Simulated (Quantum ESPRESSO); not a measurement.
# LuInN2 (invented, started as alpha-NaFeO2): band edges, effective masses and transport, part 5 of 8

Wanted: the gap, valleys, effective masses and constant-relaxation-time transport of LuInN2 (invented, started as alpha-NaFeO2).

Quantum ESPRESSO 7.5; DFT PBE, scalar-relativistic, plane waves, SSSP efficiency pseudopotentials.

So far, gap on the ground-state mesh (eV): step 2 (a first look on a coarse mesh) 1.82; step 3 (relaxation) 1.21. The relaxed cell has a = 3.387, c = 16.082 Å (conventional setting).

### 6. Bands along a path

Eigenvalues along a path through the zone show the dispersion between the points of the mesh.

A path through the symmetry points, for the eye.

File bands.in:

```
 &control
  verbosity = 'high'
    calculation='bands',
    prefix='x',
    outdir='./tmp',
    pseudo_dir='./pseudo',
 /
 &system
  nbnd = 34
    ibrav=0,
    nat=4,
    ntyp=3,
    ecutwfc=60.0,
    ecutrho=480.0,
    occupations='fixed',
 /
 &electrons
  diago_full_acc = .true.
  diago_thr_init = 1.0d-9
    conv_thr=1.0d-12,
    mixing_beta=0.7,
    electron_maxstep=100,
 /
ATOMIC_SPECIES
 In    114.8180  In.upf
 Lu    174.9668  Lu.upf
 N      14.0070  N.upf
CELL_PARAMETERS angstrom
     1.693300925    0.977627745    5.360695482
    -1.693300925    0.977627745    5.360695482
     0.000000000   -1.955255490    5.360695482
ATOMIC_POSITIONS crystal
 In     0.000000000   0.000000000   0.000000000
 Lu     0.500000000   0.500000000   0.500000000
 N      0.248737837   0.248737837   0.248737837
 N      0.751262163   0.751262163   0.751262163
K_POINTS crystal
 59
   0.000000000  0.000000000  0.000000000 1
   0.062500000  0.062500000  0.062500000 1
   0.125000000  0.125000000  0.125000000 1
   0.187500000  0.187500000  0.187500000 1
   0.250000000  0.250000000  0.250000000 1
   0.312500000  0.312500000  0.312500000 1
   0.375000000  0.375000000  0.375000000 1
   0.437500000  0.437500000  0.437500000 1
      [... 51 more points cut here ...]
```

Started as:

```console
> OMP_NUM_THREADS=1 mpirun -n 4 pw.x -nk 4 -in bands.in > bands.out
```

What it wrote:

```text
[banner, memory and clock lines left out]
Program PWSCF v.7.5

     file In.upf: wavefunction(s)  5S renormalized
     file Lu.upf: wavefunction(s)  6S 0P 5D 0D 0F renormalized

     Atomic positions and unit cell read from directory:
     ./tmp/x.save/

     Message from routine setup:
     using ibrav=0 with symmetry is DISCOURAGED, use correct ibrav instead

     G-vector sticks info

     bravais-lattice index     =            0
     lattice parameter (alat)  =      10.7830  a.u.
     unit-cell volume          =     359.3161 (a.u.)^3
     number of atoms/cell      =            4
     number of atomic types    =            3
     number of electrons       =        48.00
     number of Kohn-Sham states=           34
     kinetic-energy cutoff     =      60.0000  Ry
     charge density cutoff     =     480.0000  Ry
     Exchange-correlation= PBE
                           (   1   4   3   4   0   0   0)

     celldm(1)=  10.783050  celldm(2)=   0.000000  celldm(3)=   0.000000
     celldm(4)=   0.000000  celldm(5)=   0.000000  celldm(6)=   0.000000

     crystal axes: (cart. coord. in units of alat)
               a(1) = (   0.296750   0.171329   0.939460 )
               a(2) = (  -0.296750   0.171329   0.939460 )
               a(3) = (   0.000000  -0.342658   0.939460 )

     reciprocal axes: (cart. coord. in units 2 pi/alat)
               b(1) = (  1.684917  0.972787  0.354814 )
               b(2) = ( -1.684917  0.972787  0.354814 )
               b(3) = (  0.000000 -1.945575  0.354814 )

     PseudoPot. # 1 for In read from file:
     ./pseudo/In.upf
     Pseudo is Ultrasoft + core correction, Zval = 13.0
     Using radial grid of 1241 points,  6 beta functions with:
                l(1) =   0
                l(2) =   0
                l(3) =   1
                l(4) =   1
                l(5) =   2
                l(6) =   2
     Q(r) pseudized with 0 coefficients

     PseudoPot. # 2 for Lu read from file:
     ./pseudo/Lu.upf
     Pseudo is Projector augmented-wave + core cor, Zval = 25.0
     Shape of augmentation charge: BESSEL
     Using radial grid of 1118 points,  8 beta functions with:
                l(1) =   0
                l(2) =   0
                l(3) =   1
                l(4) =   1
                l(5) =   2
                l(6) =   2
                l(7) =   3
                l(8) =   3
     Q(r) pseudized with 0 coefficients

     PseudoPot. # 3 for N  read from file:
     ./pseudo/N.upf
     Pseudo is Ultrasoft + core correction, Zval =  5.0
     Using radial grid of 1085 points,  4 beta functions with:
                l(1) =   0
                l(2) =   0
                l(3) =   1
                l(4) =   1
     Q(r) pseudized with 0 coefficients

     atomic species   valence    mass     pseudopotential
     In               13.00   114.81800     In( 1.00)
     Lu               25.00   174.96680     Lu( 1.00)
     N                 5.00    14.00700     N ( 1.00)

     12 Sym. Ops., with inversion, found

   Cartesian axes

     site n.     atom                  positions (alat units)
         1        In     tau(   1) = (   0.0000000   0.0000000   0.0000000  )
         2        Lu     tau(   2) = (   0.0000000   0.0000000   1.4091904  )
         3        N      tau(   3) = (  -0.0000000   0.0000000   0.7010379  )
         4        N      tau(   4) = (   0.0000000  -0.0000000   2.1173428  )

   Crystallographic axes

     site n.     atom                  positions (cryst. coord.)
         1        In     tau(   1) = (  0.0000000  0.0000000  0.0000000  )
         2        Lu     tau(   2) = (  0.5000000  0.5000000  0.5000000  )
         3        N      tau(   3) = (  0.2487378  0.2487378  0.2487378  )
         4        N      tau(   4) = (  0.7512622  0.7512622  0.7512622  )

     number of k points=    59
                       cart. coord. in units 2pi/alat
        k(    1) = (   0.0000000   0.0000000   0.0000000), wk =   0.0338983
        k(    2) = (   0.0000000   0.0000000   0.0665276), wk =   0.0338983
        k(    3) = (   0.0000000   0.0000000   0.1330551), wk =   0.0338983
        k(    4) = (   0.0000000   0.0000000   0.1995827), wk =   0.0338983
        k(    5) = (   0.0000000   0.0000000   0.2661103), wk =   0.0338983
        k(    6) = (  -0.0000000   0.0000000   0.3326378), wk =   0.0338983
        [...]

                       cryst. coord.
        k(    1) = (   0.0000000   0.0000000   0.0000000), wk =   0.0338983
        k(    2) = (   0.0625000   0.0625000   0.0625000), wk =   0.0338983
        k(    3) = (   0.1250000   0.1250000   0.1250000), wk =   0.0338983
        k(    4) = (   0.1875000   0.1875000   0.1875000), wk =   0.0338983
        k(    5) = (   0.2500000   0.2500000   0.2500000), wk =   0.0338983
        k(    6) = (   0.3125000   0.3125000   0.3125000), wk =   0.0338983
        [...]

     Dense  grid:    63923 G-vectors     FFT dimensions: (  75,  75,  75)

     Smooth grid:    22597 G-vectors     FFT dimensions: (  54,  54,  54)

     Dynamical RAM for                 wfc:       1.46 MB

     Dynamical RAM for     wfc (w. buffer):       1.46 MB

     Dynamical RAM for           str. fact:       2.93 MB

     Dynamical RAM for           local pot:       0.00 MB

     Dynamical RAM for          nlocal pot:       2.84 MB

     Dynamical RAM for                qrad:      12.65 MB

     Dynamical RAM for          rho,v,vnew:      12.58 MB

     Dynamical RAM for           G-vectors:       3.83 MB

     Dynamical RAM for          h,s,v(r/c):       0.21 MB

     Dynamical RAM for          <psi|beta>:       0.03 MB

     Dynamical RAM for                 psi:       2.93 MB

     Dynamical RAM for                hpsi:       2.93 MB

     Dynamical RAM for                spsi:       2.93 MB

     Dynamical RAM for      wfcinit/wfcrot:       2.95 MB

     Dynamical RAM for           addusdens:     136.55 MB

     The potential is recalculated from file :
     ./tmp/x.save/charge-density

     Starting wfcs are   49 randomized atomic wfcs
     Checking if some PAW data can be deallocated...
       PAW data deallocated on    3 nodes for type:  2

     Band Structure Calculation
     Davidson diagonalization with overlap

     Computing kpt #:     1  of    15 on this pool

     Computing kpt #:     2  of    15 on this pool

     Computing kpt #:     3  of    15 on this pool

     Computing kpt #:     4  of    15 on this pool

     Computing kpt #:     5  of    15 on this pool

     Computing kpt #:     6  of    15 on this pool

     Computing kpt #:     7  of    15 on this pool

     Computing kpt #:     8  of    15 on this pool

     Computing kpt #:     9  of    15 on this pool

     Computing kpt #:    10  of    15 on this pool

     Computing kpt #:    11  of    15 on this pool

     Computing kpt #:    12  of    15 on this pool

     Computing kpt #:    13  of    15 on this pool

     Computing kpt #:    14  of    15 on this pool

     Computing kpt #:    15  of    15 on this pool

     ethr =  1.00E-09,  avg # of iterations = 40.0

     End of band structure calculation

          k = 0.0000 0.0000 0.0000 (  2827 PWs)   bands (ev):

   -39.9187 -10.8397 -10.4030 -10.4030   0.1313   0.8504   0.9030   0.9030
     1.0600   1.0600   2.2960   8.8613  11.2985  11.3180  11.3180  11.4323
    11.4956  11.4956  11.5665  12.8773  12.8773  14.3677  14.3677  14.5290
    15.9048  19.0411  19.4788  19.4788  19.7917  23.1033  23.1033  24.3830
    24.3830  24.5564

          k = 0.0000 0.0000 0.0665 (  2836 PWs)   bands (ev):

   -39.9187 -10.8401 -10.4030 -10.4030   0.1479   0.8507   0.9032   0.9032
     1.0601   1.0601   2.2700   8.8952  11.2998  11.3189  11.3189  11.4324
    11.4956  11.4956  11.5665  12.8659  12.8659  14.3736  14.3819  14.3819
    16.0548  18.9382  19.4752  19.4752  19.8851  22.9992  22.9992  24.5318
    24.5318  24.5362

          k = 0.0000 0.0000 0.1331 (  2818 PWs)   bands (ev):

   -39.9187 -10.8413 -10.4031 -10.4031   0.1969   0.8517   0.9035   0.9035
     1.0605   1.0605   2.1942   8.9941  11.3037  11.3213  11.3213  11.4326
    11.4959  11.4959  11.5665  12.8345  12.8345  14.0251  14.4217  14.4217
    16.3861  18.7260  19.4642  19.4642  20.0672  22.7795  22.7795  24.4772
    24.8844  24.8844

          k = 0.0000 0.0000 0.1996 (  2818 PWs)   bands (ev):

   -39.9187 -10.8430 -10.4031 -10.4031   0.2766   0.8539   0.9040   0.9040
     1.0611   1.0611   2.0747   9.1502  11.3109  11.3249  11.3249  11.4330
    11.4963  11.4963  11.5665  12.7898  12.7898  13.6112  14.4790  14.4790
    16.7666  18.5042  19.4458  19.4458  20.2365  22.5498  22.5498  24.3852
    25.3307  25.3307

     [... levels at further points cut ...]
          k = 0.0000 0.0000 0.0000 (  2827 PWs)   bands (ev):

   -39.9187 -10.8397 -10.4030 -10.4030   0.1313   0.8504   0.9030   0.9030
     1.0600   1.0600   2.2960   8.8613  11.2985  11.3180  11.3180  11.4323
    11.4956  11.4956  11.5665  12.8773  12.8773  14.3677  14.3677  14.5290
    15.9048  19.0411  19.4788  19.4788  19.7917  23.1033  23.1033  24.3830
    24.3830  24.5564

     XML data file, pseudopotentials, collected wavefunctions
```

Elapsed: 27 s, on 4 MPI ranks of Intel Xeon 6975P-C (Granite Rapids), shared host; peak memory 0.23 GiB.

Electronic bands along the path, in eV, zero at the Fermi or highest occupied level of the dense run; v1 is the highest filled band, c1 the lowest empty one:

| point | v4 | v3 | v2 | v1 | c1 | c2 | c3 | c4 |
| --- | --- | --- | --- | --- | --- | --- | --- | --- |
| Γ | -1.83 | -0.34 | -0.34 | -0.17 | 1.20 | 4.34 | 4.78 | 4.78 |
| halfway | -1.96 | -1.52 | -0.16 | -0.16 | 2.43 | 3.62 | 4.72 | 4.72 |
| T | -2.08 | -2.08 | 0.00 | 0.00 | 2.90 | 3.71 | 4.63 | 4.63 |
| halfway | -2.11 | -1.88 | -1.45 | -0.43 | 3.05 | 4.05 | 4.23 | 5.71 |
| H2 | -2.98 | -2.95 | -1.27 | -0.76 | 3.75 | 4.45 | 5.00 | 5.95 |
| jump to H0 | -2.98 | -2.95 | -1.27 | -0.76 | 3.75 | 4.45 | 5.00 | 5.95 |
| halfway | -3.07 | -2.44 | -1.41 | -1.08 | 3.76 | 4.01 | 5.53 | 6.39 |
| L | -3.11 | -2.68 | -0.94 | -0.36 | 2.85 | 4.31 | 5.90 | 7.28 |
| halfway | -2.49 | -2.07 | -0.67 | -0.55 | 2.99 | 3.56 | 5.62 | 5.96 |
| Γ | -1.83 | -0.34 | -0.34 | -0.17 | 1.20 | 4.34 | 4.78 | 4.78 |
| halfway | -3.02 | -1.65 | -1.45 | -0.70 | 3.26 | 4.21 | 4.66 | 6.45 |
| S0 | -3.09 | -2.85 | -1.40 | -0.79 | 3.71 | 4.57 | 5.20 | 5.59 |
| jump to S2 | -3.09 | -2.85 | -1.40 | -0.79 | 3.71 | 4.57 | 5.20 | 5.59 |
| halfway | -2.49 | -2.49 | -1.24 | -0.67 | 2.76 | 3.96 | 4.84 | 6.35 |
| F | -1.61 | -1.56 | -1.36 | -1.31 | 2.26 | 3.12 | 4.70 | 6.96 |
| halfway | -2.76 | -2.13 | -0.39 | -0.30 | 3.10 | 3.56 | 5.56 | 5.93 |
| Γ | -1.83 | -0.34 | -0.34 | -0.17 | 1.20 | 4.34 | 4.78 | 4.78 |

On this path the gap is indirect, 1.20 eV, with the valence top at T and the conduction bottom at Γ. The least direct gap is 1.38 eV.

(Continued in part 6 of 8.)

[Launcher and loader lines and one remark on files are left out of these logs.]

[Logs are printed without paths, hosts, clocks, repeated set-up lines and the standing remarks that a program may print on its own settings, such as how far it seeks lower states.]

[Hosts, paths, dates, database ids (printed as entryN), source tags and the programs' standing remarks are cut or masked in the printed files.]
